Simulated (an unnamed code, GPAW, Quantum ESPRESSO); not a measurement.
# Na3AsBr6: valence-band photoemission, part 3 of 9

What would valence photoemission of Na3AsBr6 look like, and what sets its shape?

unnamed code, Quantum ESPRESSO 7.5 and GPAW 26.7.0; DFT, PBE, plane-wave PAW, default files, scalar-relativistic (the session's first sound run).

So far. Step 2 (Self-consistent run, DOS and bands): At this level the gap is 2.48 eV on the path.

**4. With LDA**

This step: DFT, LDA, plane-wave PAW, default files, scalar-relativistic (unnamed code).

The run is repeated with LDA on the same cell, to see how much the levels hang on the functional.

The input, input.yaml:

```yaml
crystal:
  lattice:
    - [0.0, 5.50764, 5.50764]
    - [5.50764, 0.0, 5.50764]
    - [5.50764, 5.50764, 0.0]
  atoms:
    - { symbol: Br, position: [0.759626, 0.759626, 0.240374] }
    - { symbol: Br, position: [0.759626, 0.240374, 0.759626] }
    - { symbol: Br, position: [0.240374, 0.759626, 0.240374] }
    - { symbol: Br, position: [0.240374, 0.759626, 0.759626] }
    - { symbol: Br, position: [0.240374, 0.240374, 0.759626] }
    - { symbol: Br, position: [0.759626, 0.240374, 0.240374] }
    - { symbol: As, position: [0.0, 0.0, 0.0] }
    - { symbol: Na, position: [0.5, 0.5, 0.5] }
    - { symbol: Na, position: [0.25, 0.25, 0.25] }
    - { symbol: Na, position: [0.75, 0.75, 0.75] }
kpoints:
  mp_grid: { grid: [4, 4, 4] }
  band_path:
    path:
      - [[0.0, 0.0, 0.0], [0.5, 0.0, 0.5], [0.625, 0.25, 0.625]]
      - [[0.375, 0.375, 0.75], [0.0, 0.0, 0.0], [0.5, 0.5, 0.5], [0.5, 0.25, 0.75], [0.5, 0.0, 0.5]]
    npoints: 15
scf:
  occupations: { method: fermi_dirac, width: 0.02 }
  n_extra_bands: 24
hamiltonian:
  xc: lda
  pseudopotentials: { kind: paw }
output:
  forces: true
  stress: true
  dos:
    projected: true
    de: 0.05
    e_range: [-30, 12]
    nscf_kmesh: { grid: [6, 6, 6] }
  fatbands: true
```

Run with:

```bash
$ dft run input.yaml --threads 4 --pin off --max-ram 8192MiB --backend cpu --events-out ev --progress --plain --runs-dir out
```

Numbers of over 12 decimals in the logs are rounded to 6 here.

The program printed:

```text
[...]
Crystal: 10 atoms, lattice volume = 334.139 Å³
Basis set: ecut = 420 eV, 6423 PW (Γ)
Bands: 66, of which v1, the nominal top of the filled ones, is band 42 counted from 1 (41 counted from 0)
Symmetry: 48 space group operations
[...]
k-points: 8 of 64
[...]
SCF iter   1: F=—  HF=-25345.603213 eV  |F-HF|=—  |Δ(HF+E_count)|=         —  Δρ=4.39e-3  dr2=3.83e-2  ethr=1.77e-3  ⟨swp⟩=7.9  Hψ=2560  notcnv=0  defer=56
[...]
SCF iter   8: F=-25345.584429 eV  HF=-25345.584429 eV  |F-HF|=2.75e-9  |Δ(HF+E_count)|=   8.65e-9  Δρ=1.14e-6  dr2=5.06e-9  ethr=1.19e-10  ⟨swp⟩=14.8  Hψ=2912  notcnv=0
SCF 1 converged in 8 iterations: F = -25345.584429 eV  dr2 = 5.06e-9
[...]
SCF converged after 8 iterations
Free energy (F): -25345.584429 eV
[...]
Internal energy: -25345.584429 eV  (E = F + TS)
E sigma→0 (E₀):  -25345.584429 eV
Fermi energy:    2.213198 eV
[...]
--- Forces (eV/Å), atoms counted from 1 ---
  atom   1  Br    -0.00000000     0.00000000     0.16354302
  atom   2  Br    -0.00000000     0.16354302     0.00000000
  atom   3  Br     0.00000000    -0.16354302    -0.00000000
  atom   4  Br     0.16354302    -0.00000000     0.00000000
  atom   5  Br     0.00000000    -0.00000000    -0.16354302
  atom   6  Br    -0.16354302    -0.00000000    -0.00000000
  atom   7  As     0.00000000    -0.00000000     0.00000000
  atom   8  Na     0.00000000    -0.00000000     0.00000000
  atom   9  Na     0.00000000    -0.00000000    -0.00000000
  atom  10  Na    -0.00000000    -0.00000000     0.00000000
  max |Σ_I F_I| component: 5.21e-17 eV/Å
--- Stress (GPa, compression-positive) ---
       -2.246809       0.000000      -0.000000
        0.000000      -2.246809       0.000000
        0.000000      -0.000000      -2.246809
  P = ⅓ Tr σ = -2.2468 GPa (-22.468 kbar)
--- Band table (eV; the first three rows and the last of 8) ---
  k-point 0: bands = [... 38 lower, 0.3432, 0.9780, 0.9780, 0.9780, 3.9185, 4.0431, 4.0431, 4.0431, ... 20 higher]
  k-point 1: bands = [... 38 lower, 0.5192, 0.8152, 0.8152, 0.8742, 3.7209, 4.3995, 4.3995, 4.4022, ... 20 higher]
  k-point 2: bands = [... 38 lower, 0.6586, 0.6586, 0.7038, 0.7892, 3.3929, 4.7400, 4.7400, 5.1916, ... 20 higher]
  k-point 7: bands = [... 38 lower, 0.2057, 0.6760, 0.6760, 1.0175, 4.2811, 4.4835, 4.4835, 5.7537, ... 20 higher]
```

Elapsed: 59 s, on 4 threads of Arm Neoverse N1, shared host; peak memory 1.3 GiB; 3.9 min of CPU time.

This step gave:

- free energy: -25345.5844 eV
- Fermi energy: 2.213 eV
- pressure: -2.247 GPa
- gap on the k-mesh: 2.375 eV
- share of occupied states in no projected shell: 0.004 of the occupied states in the window
- gap on the path: 2.375 eV
- least direct gap on the path: 2.604 eV

The electronic bands at the labelled points (eV, zero at the valence-band maximum; v1 is the highest filled band, c1 the lowest empty one):

```
          point     v4     v3     v2     v1    c1    c2    c3    c4
              Γ  -0.67  -0.04  -0.04  -0.04  2.90  3.03  3.03  3.03
0.47 of the way  -0.38  -0.33  -0.33  -0.04  3.19  3.19  3.22  3.46
              X  -0.67  -0.67  -0.05  -0.02  3.36  3.36  3.53  4.70
0.47 of the way  -0.72  -0.65  -0.08  -0.01  3.29  3.42  3.53  4.70
              U  -0.60  -0.55  -0.18  -0.02  3.10  3.50  3.58  4.68
      jump to K  -0.60  -0.55  -0.18  -0.02  3.10  3.50  3.58  4.68
0.53 of the way  -0.39  -0.27  -0.27  -0.15  2.83  3.22  3.52  3.54
              Γ  -0.67  -0.04  -0.04  -0.04  2.90  3.03  3.03  3.03
0.53 of the way  -0.47  -0.22  -0.22  -0.16  2.67  3.42  3.42  3.44
              L  -0.36  -0.36  -0.31  -0.23  2.38  3.72  3.72  4.17
0.53 of the way  -0.62  -0.34  -0.33  -0.08  2.80  3.58  3.66  4.43
              W  -0.81  -0.34  -0.34   0.00  3.26  3.47  3.47  4.74
0.47 of the way  -0.72  -0.60  -0.14  -0.01  3.31  3.40  3.52  4.70
              X  -0.67  -0.67  -0.05  -0.02  3.36  3.36  3.53  4.70
```

Of the projections kept (Br s, Br p, As s, As p, Na s, not projected), the largest for each band there; the rest of the weight can lie on other orbitals:

```csv
point,v4,v3,v2,v1,c1,c2,c3,c4
Γ,Br p 0.97,Br p 1.00,Br p 1.00,Br p 1.00,Na s 0.86,As p 0.55,As p 0.55,As p 0.55
X,Br p 0.99,Br p 0.99,Br p 1.00,Br p 0.83,As p 0.54,As p 0.54,As p 0.52,Na s 0.73
U,Br p 0.99,Br p 0.99,Br p 1.00,Br p 0.83,As p 0.52,As p 0.53,As p 0.54,Na s 0.83
K,Br p 0.99,Br p 0.99,Br p 1.00,Br p 0.83,As p 0.52,As p 0.53,As p 0.54,Na s 0.83
Γ,Br p 0.97,Br p 1.00,Br p 1.00,Br p 1.00,Na s 0.86,As p 0.55,As p 0.55,As p 0.55
L,Br p 0.99,Br p 0.99,Br p 1.00,Br p 0.82,As p 0.52,As p 0.54,As p 0.54,Na s 0.84
```

The two runs compared:

```csv
quantity,this run,base run,difference
gap on the path (eV),2.3754,2.48,-0.105
least direct gap on the path (eV),2.6037,2.699,-0.0953
gap on the k-mesh (eV),2.3754,2.4800,-0.105
```

One result that differs is the gap on the k-mesh, 2.38 eV against 2.48 eV.

At this level the gap is 2.38 eV on the path.

(Continued in part 4 of 9.)

[Logs are printed without paths, hosts, clocks, repeated set-up lines and the standing remarks that a program may print on its own settings, such as how far it seeks lower states.]

[Hosts, paths, dates, database ids (printed as entryN), source tags and the programs' standing remarks are cut or masked in the printed files.]

[Maps of the electrostatic potential energy from the unnamed code leave out the sawtooth potential of an applied field or a dipole correction, so their vacuum need not be flat; work functions include it.]

[Peak lists hold at most the 14 tallest peaks of each spectrum; further lines can be left out.]
